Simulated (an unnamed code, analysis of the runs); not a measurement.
# (CH2)4 chain with amine ends, between Au (111) faces with adatoms: one junction on several settings, part 3 of 4

Which setting matters most for the conductance?

unnamed code; DFT PBE, plane waves, PAW; relaxation of a junction, electrodes held but for their tips (the session's first sound run).

So far, conductance of the junction (G₀): step 3 (transmission between the leads, setting PBE, 4x4, 420 eV …) 0.00244; step 9 (k-mesh 1×1×1) 0.0196; step 11 (k-mesh 2×2×1) 0.00159; step 13 (k-mesh 6×6×1) 0.00205; step 15 (cutoff 280 eV) 0.00232.

## (16) Landauer integrals, 65 atoms (run 3)

This step: Landauer integrals over the computed T(E), interpolated linearly between its energies (analysis of the runs above).

The thermopower is -6.25 μV/K. The Lorenz ratio is 1.01, where the Wiedemann-Franz law gives 1. These values rest on a semilocal level alignment and on the mesh across the current.

## (17) Transmission between the leads, 65 atoms, cutoff 340 eV

This step: DFT PBE, plane waves, PAW; transmission of a junction between electrodes (unnamed code).

From the base run, the cutoff is changed: it sets the number of plane waves, and with it time and memory. Against the base run, the cutoff is 340 eV against 420.

Input file input.yaml:

```yaml
crystal:
  lattice:
    - [8.8246926292, 0.0, 0.0]
    - [4.4123463146, 7.6424079975, 0.0]
    - [0.0, 0.0, 23.9628209481]
  atoms:
    - { symbol: Au, position: [0.833333333, 0.833333333, 0.0] }
    - { symbol: Au, position: [0.833333333, 0.166666667, 0.0] }
    - { symbol: Au, position: [0.833333333, 0.5, 0.0] }
    - { symbol: Au, position: [0.166666667, 0.833333333, 0.0] }
    - { symbol: Au, position: [0.166666667, 0.166666667, 0.0] }
    - { symbol: Au, position: [0.166666667, 0.5, 0.0] }
    - { symbol: Au, position: [0.5, 0.833333333, 0.0] }
    - { symbol: Au, position: [0.5, 0.166666667, 0.0] }
    - { symbol: Au, position: [0.5, 0.5, 0.0] }
    - { symbol: Au, position: [0.944444444, 0.944444444, 0.100229315] }
    - { symbol: Au, position: [0.944444444, 0.277777778, 0.100229315] }
    - { symbol: Au, position: [0.944444444, 0.611111111, 0.100229315] }
    - { symbol: Au, position: [0.277777778, 0.944444444, 0.100229315] }
    - { symbol: Au, position: [0.277777778, 0.277777778, 0.100229315] }
    - { symbol: Au, position: [0.277777778, 0.611111111, 0.100229315] }
    - { symbol: Au, position: [0.611111111, 0.944444444, 0.100229315] }
    - { symbol: Au, position: [0.611111111, 0.277777778, 0.100229315] }
    - { symbol: Au, position: [0.611111111, 0.611111111, 0.100229315] }
    - { symbol: Au, position: [0.055555556, 0.055555556, 0.200458629] }
    - { symbol: Au, position: [0.055555556, 0.388888889, 0.200458629] }
    - { symbol: Au, position: [0.055555556, 0.722222222, 0.200458629] }
    - { symbol: Au, position: [0.388888889, 0.055555556, 0.200458629] }
    - { symbol: Au, position: [0.388888889, 0.388888889, 0.200458629] }
    - { symbol: Au, position: [0.388888889, 0.722222222, 0.200458629] }
    - { symbol: Au, position: [0.722222222, 0.055555556, 0.200458629] }
    - { symbol: Au, position: [0.722222222, 0.388888889, 0.200458629] }
    - { symbol: Au, position: [0.722222222, 0.722222222, 0.200458629] }
    - { symbol: Au, position: [0.5147406181, 0.491490251, 0.289533848] }
    - { symbol: "N", position: [0.3919947339, 0.5211352068, 0.3729767] }
    - { symbol: C, position: [0.5077336324, 0.507790674, 0.4193696724] }
    - { symbol: C, position: [0.435821544, 0.5087494751, 0.4771371276] }
    - { symbol: C, position: [0.564178456, 0.4912505249, 0.5228628724] }
    - { symbol: C, position: [0.4922663676, 0.492209326, 0.5806303276] }
    - { symbol: "N", position: [0.6080052661, 0.4788647932, 0.6270233] }
    - { symbol: H, position: [0.2775069589, 0.638369385, 0.3732916449] }
    - { symbol: H, position: [0.3594033651, 0.4251602099, 0.375175538] }
    - { symbol: H, position: [0.6335140886, 0.3868465068, 0.4131324723] }
    - { symbol: H, position: [0.533892827, 0.6166165587, 0.4148984239] }
    - { symbol: H, position: [0.4081518497, 0.4001705683, 0.4804668845] }
    - { symbol: H, position: [0.3098702804, 0.6305793305, 0.483221484] }
    - { symbol: H, position: [0.5918481503, 0.5998294317, 0.5195331155] }
    - { symbol: H, position: [0.6901297196, 0.3694206695, 0.516778516] }
    - { symbol: H, position: [0.466107173, 0.3833834413, 0.5851015761] }
    - { symbol: H, position: [0.3664859114, 0.6131534932, 0.5868675277] }
    - { symbol: H, position: [0.7224930411, 0.361630615, 0.6267083551] }
    - { symbol: H, position: [0.6405966349, 0.5748397901, 0.624824462] }
    - { symbol: Au, position: [0.4852593819, 0.508509749, 0.710466152] }
    - { symbol: Au, position: [0.277777778, 0.277777778, 0.799541371] }
    - { symbol: Au, position: [0.277777778, 0.611111111, 0.799541371] }
    - { symbol: Au, position: [0.277777778, 0.944444444, 0.799541371] }
    - { symbol: Au, position: [0.611111111, 0.277777778, 0.799541371] }
    - { symbol: Au, position: [0.611111111, 0.611111111, 0.799541371] }
    - { symbol: Au, position: [0.611111111, 0.944444444, 0.799541371] }
    - { symbol: Au, position: [0.944444444, 0.277777778, 0.799541371] }
    - { symbol: Au, position: [0.944444444, 0.611111111, 0.799541371] }
    - { symbol: Au, position: [0.944444444, 0.944444444, 0.799541371] }
    - { symbol: Au, position: [0.388888889, 0.388888889, 0.899770685] }
    - { symbol: Au, position: [0.388888889, 0.722222222, 0.899770685] }
    - { symbol: Au, position: [0.388888889, 0.055555556, 0.899770685] }
    - { symbol: Au, position: [0.722222222, 0.388888889, 0.899770685] }
    - { symbol: Au, position: [0.722222222, 0.722222222, 0.899770685] }
    - { symbol: Au, position: [0.722222222, 0.055555556, 0.899770685] }
    - { symbol: Au, position: [0.055555556, 0.388888889, 0.899770685] }
    - { symbol: Au, position: [0.055555556, 0.722222222, 0.899770685] }
    - { symbol: Au, position: [0.055555556, 0.055555556, 0.899770685] }
kpoints:
  mp_grid: { grid: [4, 4, 1] }
scf:
  occupations: { method: fermi_dirac, width: 0.1 }
hamiltonian:
  xc: pbe
output:
  transmission:
    leads: [[56, 8]]
    e_range: [-0.42, 0.42]
    de: 0.035
    kmesh: [4, 4]
  write_potential: true
  write_density: true
  volumetric_format: npy
basis:
  ecutwfc: "340 eV"
```

On the command line:

```bash
> dft run input.yaml --threads 16 --pin off --max-ram 61440MiB --backend cuda --events-out ev --progress --plain --runs-dir out --max-vram 78GiB
```

Numbers of over 12 decimals in the logs are rounded to 6 here.

The program printed:

```text
[...]
Crystal: 65 atoms, lattice volume = 1616.098 Å³
Basis set: ecut = 340 eV, 23059 PW (Γ)
Bands: 559, of which v1, the nominal top of the filled ones, is band 466 counted from 1 (465 counted from 0)
Symmetry: 2 space group operations
[...]
k-points: 10 of 16
[...]
transmission: 148 of 370 steps passed
[...]
SCF converged after 9 iterations
[...]
--- Transmission ---
  basis      : 475 plane waves across, 37 finite elements along
  points     : 10, standing for a mesh of 4 x 4
  on the GPU : 10 of these points
[...]
filled         : 45.6 meV under the level at which it is neutral
    channels       : 7.687500e0 a spin
[...]
junction   : crystal 0 to crystal 0, 0.50 to 22.06 Å
    transmission   : 2.388110e-3 a spin
[...]
resistance     : 3.6020e0 Ω µm² beyond half of each lead's own
```

Wall time 96 s (1 × NVIDIA GB200 with 16 threads of Arm Neoverse V2, shared host); peak memory 5.3 GiB; 13 min of CPU time.

The conductance is 0.00242 G₀. The conductance lies -1.1 % from that of the first transmission run. The lead's Hamiltonian steps by 45.0 meV, which the program calls too much for a lead. The largest term of the program's error estimate is 61 %, from the k-mesh.

## (18) Landauer integrals, 65 atoms (run 4)

This step: Landauer integrals over the computed T(E), interpolated linearly between its energies (analysis of the runs above).

The thermopower is -4.91 μV/K. The Lorenz ratio is 1.02, where the Wiedemann-Franz law gives 1. These values rest on a semilocal level alignment and on the mesh across the current.

## (19) Relaxation of the scattering region, 92 atoms

This step: DFT PBE, plane waves, PAW; relaxation of a junction, electrodes held but for their tips (unnamed code).

System of this step: (CH2)4 chain with amine ends, between Au (111) faces with adatoms. The cell holds 92 atoms: 74 Au, 2 N, 4 C and 12 H. Cell: a = 8.825 Å, b = 8.825 Å, c = 31.168 Å, α = 90.0°, β = 90.0°, γ = 60.0°. Electrodes: Au (111) 3x3 face with an adatom; the apex atoms were set 9.888 Å apart; the free molecule is NCCCCN. Regions: lower lead, 37 atoms (37 Au); bridge, 18 atoms (2 N, 4 C and 12 H); upper lead, 37 atoms (37 Au). The structure is stacked along c, and the current runs across the ab planes.

The bridge and the electrodes' tips relax, while 72 atoms stay at the lead's spacing, so that the ends still repeat as a lead.

Input file input.yaml:

```yaml
crystal:
  lattice:
    - [8.8246926292, 0.0, 0.0]
    - [4.4123463146, 7.6424079975, 0.0]
    - [0.0, 0.0, 31.1681523076]
  atoms:
    - { symbol: Au, position: [0.722222222, 0.722222222, 0.0] }
    - { symbol: Au, position: [0.722222222, 0.055555556, 0.0] }
    - { symbol: Au, position: [0.722222222, 0.388888889, 0.0] }
    - { symbol: Au, position: [0.055555556, 0.722222222, 0.0] }
    - { symbol: Au, position: [0.055555556, 0.055555556, 0.0] }
    - { symbol: Au, position: [0.055555556, 0.388888889, 0.0] }
    - { symbol: Au, position: [0.388888889, 0.722222222, 0.0] }
    - { symbol: Au, position: [0.388888889, 0.055555556, 0.0] }
    - { symbol: Au, position: [0.388888889, 0.388888889, 0.0] }
    - { symbol: Au, position: [0.833333333, 0.833333333, 0.077058694] }
    - { symbol: Au, position: [0.833333333, 0.166666667, 0.077058694] }
    - { symbol: Au, position: [0.833333333, 0.5, 0.077058694] }
    - { symbol: Au, position: [0.166666667, 0.833333333, 0.077058694] }
    - { symbol: Au, position: [0.166666667, 0.166666667, 0.077058694] }
    - { symbol: Au, position: [0.166666667, 0.5, 0.077058694] }
    - { symbol: Au, position: [0.5, 0.833333333, 0.077058694] }
    - { symbol: Au, position: [0.5, 0.166666667, 0.077058694] }
    - { symbol: Au, position: [0.5, 0.5, 0.077058694] }
    - { symbol: Au, position: [0.944444444, 0.944444444, 0.154117389] }
    - { symbol: Au, position: [0.944444444, 0.277777778, 0.154117389] }
    - { symbol: Au, position: [0.944444444, 0.611111111, 0.154117389] }
    - { symbol: Au, position: [0.277777778, 0.944444444, 0.154117389] }
    - { symbol: Au, position: [0.277777778, 0.277777778, 0.154117389] }
    - { symbol: Au, position: [0.277777778, 0.611111111, 0.154117389] }
    - { symbol: Au, position: [0.611111111, 0.944444444, 0.154117389] }
    - { symbol: Au, position: [0.611111111, 0.277777778, 0.154117389] }
    - { symbol: Au, position: [0.611111111, 0.611111111, 0.154117389] }
    - { symbol: Au, position: [0.055555556, 0.055555556, 0.231176083] }
    - { symbol: Au, position: [0.055555556, 0.388888889, 0.231176083] }
    - { symbol: Au, position: [0.055555556, 0.722222222, 0.231176083] }
[... 7 lines left out ...]
    - { symbol: "N", position: [0.38860867, 0.500001719, 0.366521768] }
    - { symbol: C, position: [0.50666703, 0.500002803, 0.399250463] }
    - { symbol: C, position: [0.438117884, 0.500003872, 0.444269902] }
    - { symbol: C, position: [0.561878443, 0.500003593, 0.478671432] }
    - { symbol: C, position: [0.493329801, 0.500003723, 0.523690872] }
    - { symbol: "N", position: [0.611389493, 0.500002185, 0.556419554] }
    - { symbol: H, position: [0.267181131, 0.606480544, 0.370465915] }
    - { symbol: H, position: [0.373660132, 0.393523035, 0.37046631] }
    - { symbol: H, position: [0.636213715, 0.384550424, 0.394756403] }
    - { symbol: H, position: [0.520761148, 0.61545512, 0.394756057] }
    - { symbol: H, position: [0.423479749, 0.384495012, 0.448421576] }
    - { symbol: H, position: [0.30797134, 0.615513625, 0.448421383] }
    - { symbol: H, position: [0.576516272, 0.615512683, 0.474519857] }
    - { symbol: H, position: [0.692025074, 0.384494064, 0.474519846] }
    - { symbol: H, position: [0.479234467, 0.384552002, 0.528185022] }
    - { symbol: H, position: [0.363783713, 0.615456661, 0.528185183] }
    - { symbol: H, position: [0.732816739, 0.39352334, 0.552475011] }
    - { symbol: H, position: [0.626338263, 0.606481014, 0.552475479] }
[... 29 lines left out ...]
    - { symbol: Au, position: [0.611111111, 0.944444444, 0.922941306] }
    - { symbol: Au, position: [0.611111111, 0.277777778, 0.922941306] }
    - { symbol: Au, position: [0.944444444, 0.611111111, 0.922941306] }
    - { symbol: Au, position: [0.944444444, 0.944444444, 0.922941306] }
    - { symbol: Au, position: [0.944444444, 0.277777778, 0.922941306] }
    - { symbol: Au, position: [0.277777778, 0.611111111, 0.922941306] }
    - { symbol: Au, position: [0.277777778, 0.944444444, 0.922941306] }
    - { symbol: Au, position: [0.277777778, 0.277777778, 0.922941306] }
kpoints:
  mp_grid: { grid: [2, 2, 1] }
scf:
  occupations: { method: fermi_dirac, width: 0.1 }
hamiltonian:
  xc: pbe
relax:
  constraints:
    - { sites: [0, 1, 2, 3, 4, 5, 6, 7, 8, 9, 10, 11, 12, 13, 14, 15, 16, 17, 18, 19, 20, 21, 22, 23, 24, 25, 26, 27, 28, 29, 30, 31, 32, 33, 34, 35, 56, 57, 58, 59, 60, 61, 62, 63, 64, 65, 66, 67, 68, 69, 70, 71, 72, 73, 74, 75, 76, 77, 78, 79, 80, 81, 82, 83, 84, 85, 86, 87, 88, 89, 90, 91] }
  f_tol: 0.05
  max_steps: 35
```

The program printed:

```text
[...]
SCF 1 converged in 7 iterations: F = -975006.978694 eV  dr2 = 1.33e-5
[...]
relax step   2: F+E_penalty+E_count = -975007.08791876 eV  Δ(F+E_penalty+E_count) = -1.092e-1 eV  max|allowed force component| = 9.470e-1 eV/Å  Δτ_max = 0.1917 Å  (6 SCF iters, dr2 threshold 4.77e-5 eV, accepted)
[...]
relax step   5: F+E_penalty+E_count = -975007.18065017 eV  Δ(F+E_penalty+E_count) = -6.758e-3 eV  max|allowed force component| = 4.233e-2 eV/Å  Δτ_max = 0.0240 Å  (7 SCF iters, accepted)
[...]
- { symbol: H, position: [0.380569, 0.637464, 0.527790] }
    - { symbol: H, position: [0.707376, 0.331441, 0.558704] }
    - { symbol: H, position: [0.669667, 0.533952, 0.558072] }
    - { symbol: Au, position: [0.485080, 0.507966, 0.623321] }
    - { symbol: Au, position: [0.277778, 0.277777778, 0.691765] }
    - { symbol: Au, position: [0.277778, 0.611111111, 0.691765] }
[...]
- { symbol: Au, position: [0.944444, 0.277777778, 0.922941] }
    - { symbol: Au, position: [0.277778, 0.611111111, 0.922941] }
    - { symbol: Au, position: [0.277777778, 0.944444444, 0.922941] }
    - { symbol: Au, position: [0.277778, 0.277777778, 0.922941] }
```

Wall time 27 s (1 × NVIDIA GB200 with 16 threads); peak memory 1.9 GiB; 84 s of CPU time.

Relaxation path:

```tsv
step	energy less that of the first step (eV)	largest force component (eV/Å)
1	0.0000	0.8739
2	-0.1092	0.9470
3	-0.1952	0.1488
4	-0.1921	0.3535
5	-0.2020	0.0423
6	-0.2057	0.0586
7	-0.2076	0.0133
8	-0.2095	0.0848
9	-0.2109	0.0502
10	-0.2128	0.0606
11	-0.2140	0.0541
12	-0.2154	0.0551
13	-0.2162	0.0763
14	-0.2172	0.0568
15	-0.2182	0.0334
16	-0.2191	0.0493
```

Relaxation step 4 was tried and not accepted.

The atoms that moved most (Å):

```tsv
atom	dx	dy	dz	length
H54	-0.498	-0.474	0.194	0.715
H44	0.498	0.474	-0.194	0.715
H55	0.062	-0.554	0.174	0.584
H45	-0.062	0.554	-0.174	0.584
H51	-0.353	-0.340	0.024	0.491
H49	0.353	0.340	-0.024	0.491
H50	0.213	-0.429	0.051	0.481
H48	-0.213	0.429	-0.051	0.481
```

This step gave:

```yaml
energy_at_zero_smearing: -975006.5974 eV
```

The largest force component on a free atom ends at 0.049 eV/Å, under the limit of 0.05. The apex atoms end 10.09 Å apart, and their nearest bridge atoms lie at 2.22 Å (Au–N) and 2.22 Å (Au–N).

## (20) Transmission between the leads, 92 atoms

This step: DFT PBE, plane waves, PAW; transmission of a junction between electrodes (unnamed code).

Thicker electrodes, relaxed anew, test whether five layers screen the molecule from its image along the current.

Input file input.yaml:

```yaml
crystal:
  lattice:
    - [8.8246926292, 0.0, 0.0]
    - [4.4123463146, 7.6424079975, 0.0]
    - [0.0, 0.0, 31.1681523076]
  atoms:
    - { symbol: Au, position: [0.722222222, 0.722222222, 2.9e-09] }
    - { symbol: Au, position: [0.722222222, 0.055555556, 2.9e-09] }
    - { symbol: Au, position: [0.722222222, 0.388888889, 2.9e-09] }
    - { symbol: Au, position: [0.055555556, 0.722222222, 2.9e-09] }
    - { symbol: Au, position: [0.055555556, 0.055555556, 2.9e-09] }
    - { symbol: Au, position: [0.055555556, 0.388888889, 2.9e-09] }
    - { symbol: Au, position: [0.388888889, 0.722222222, 2.9e-09] }
    - { symbol: Au, position: [0.388888889, 0.055555556, 2.9e-09] }
    - { symbol: Au, position: [0.388888889, 0.388888889, 2.9e-09] }
    - { symbol: Au, position: [0.833333333, 0.833333333, 0.0770586974] }
    - { symbol: Au, position: [0.833333333, 0.166666667, 0.0770586974] }
    - { symbol: Au, position: [0.833333333, 0.5, 0.0770586974] }
    - { symbol: Au, position: [0.166666667, 0.833333333, 0.0770586974] }
    - { symbol: Au, position: [0.166666667, 0.166666667, 0.0770586974] }
    - { symbol: Au, position: [0.166666667, 0.5, 0.0770586974] }
    - { symbol: Au, position: [0.5, 0.833333333, 0.0770586974] }
    - { symbol: Au, position: [0.5, 0.166666667, 0.0770586974] }
    - { symbol: Au, position: [0.5, 0.5, 0.0770586974] }
    - { symbol: Au, position: [0.944444444, 0.944444444, 0.1541173919] }
    - { symbol: Au, position: [0.944444444, 0.277777778, 0.1541173919] }
    - { symbol: Au, position: [0.944444444, 0.611111111, 0.1541173919] }
    - { symbol: Au, position: [0.277777778, 0.944444444, 0.1541173919] }
    - { symbol: Au, position: [0.277777778, 0.277777778, 0.1541173919] }
    - { symbol: Au, position: [0.277777778, 0.611111111, 0.1541173919] }
    - { symbol: Au, position: [0.611111111, 0.944444444, 0.1541173919] }
    - { symbol: Au, position: [0.611111111, 0.277777778, 0.1541173919] }
    - { symbol: Au, position: [0.611111111, 0.611111111, 0.1541173919] }
    - { symbol: Au, position: [0.055555556, 0.055555556, 0.2311760859] }
    - { symbol: Au, position: [0.055555556, 0.388888889, 0.2311760859] }
    - { symbol: Au, position: [0.055555556, 0.722222222, 0.2311760859] }
[... 7 lines left out ...]
    - { symbol: "N", position: [0.3898331455, 0.5401569577, 0.3636266316] }
    - { symbol: C, position: [0.5136262609, 0.4986755931, 0.3994540482] }
    - { symbol: C, position: [0.4320932849, 0.5231910177, 0.4437550145] }
    - { symbol: C, position: [0.5679067151, 0.4768089823, 0.4791862974] }
    - { symbol: C, position: [0.4863737391, 0.5013244069, 0.5234872637] }
    - { symbol: "N", position: [0.6101668545, 0.4598430423, 0.5593146803] }
    - { symbol: H, position: [0.2926244252, 0.6685593615, 0.3642374136] }
    - { symbol: H, position: [0.3303327718, 0.4660481228, 0.3648695503] }
    - { symbol: H, position: [0.619431203, 0.3625360524, 0.3951515938] }
    - { symbol: H, position: [0.5735074437, 0.5813736855, 0.3957123707] }
    - { symbol: H, position: [0.3712888494, 0.4405855907, 0.4467932732] }
    - { symbol: H, position: [0.3257792068, 0.6599668396, 0.4476376493] }
    - { symbol: H, position: [0.6287111506, 0.5594144093, 0.4761480387] }
    - { symbol: H, position: [0.6742207932, 0.3400331604, 0.4753036626] }
    - { symbol: H, position: [0.4264925563, 0.4186263145, 0.5272289412] }
    - { symbol: H, position: [0.380568797, 0.6374639476, 0.5277897181] }
    - { symbol: H, position: [0.7073755748, 0.3314406385, 0.5587038983] }
    - { symbol: H, position: [0.6696672282, 0.5339518772, 0.5580717616] }
[... 29 lines left out ...]
    - { symbol: Au, position: [0.611111111, 0.944444444, 0.9229413089] }
    - { symbol: Au, position: [0.611111111, 0.277777778, 0.9229413089] }
    - { symbol: Au, position: [0.944444444, 0.611111111, 0.9229413089] }
    - { symbol: Au, position: [0.944444444, 0.944444444, 0.9229413089] }
    - { symbol: Au, position: [0.944444444, 0.277777778, 0.9229413089] }
    - { symbol: Au, position: [0.277777778, 0.611111111, 0.9229413089] }
    - { symbol: Au, position: [0.277777778, 0.944444444, 0.9229413089] }
    - { symbol: Au, position: [0.277777778, 0.277777778, 0.9229413089] }
kpoints:
  mp_grid: { grid: [4, 4, 1] }
scf:
  occupations: { method: fermi_dirac, width: 0.1 }
hamiltonian:
  xc: pbe
output:
  transmission:
    leads: [[83, 0]]
    e_range: [-0.42, 0.42]
    de: 0.035
    kmesh: [4, 4]
  write_potential: true
  write_density: true
  volumetric_format: npy
```

The program printed:

```text
[...]
Crystal: 92 atoms, lattice volume = 2102.039 Å³
Basis set: ecut = 420 eV, 41043 PW (Γ)
Bands: 867, of which v1, the nominal top of the filled ones, is band 722 counted from 1 (721 counted from 0)
Symmetry: 2 space group operations
[...]
k-points: 10 of 16
[...]
transmission: 432 of 480 steps passed
[...]
SCF converged after 9 iterations
[...]
--- Transmission ---
  basis      : 595 plane waves across, 48 finite elements along
  points     : 10, standing for a mesh of 4 x 4
  on the GPU : 10 of these points
[...]
filled         : 0.3 meV under the level at which it is neutral
    channels       : 7.687500e0 a spin
[...]
junction   : crystal 0 to crystal 0, -0.50 to 28.26 Å
    transmission   : 2.508012e-3 a spin
[...]
resistance     : 3.4380e0 Ω µm² beyond half of each lead's own
```

The job ended after 2.4 min (1 × NVIDIA GB200 with 16 threads; peak memory 9.3 GiB; 18 min of CPU time).

(Continued in part 4 of 4.)

[Logs are printed without paths, hosts, clocks, repeated set-up lines and the standing remarks that a program may print on its own settings, such as how far it seeks lower states.]

[Hosts, paths, dates, database ids (printed as entryN), source tags and the programs' standing remarks are cut or masked in the printed files.]
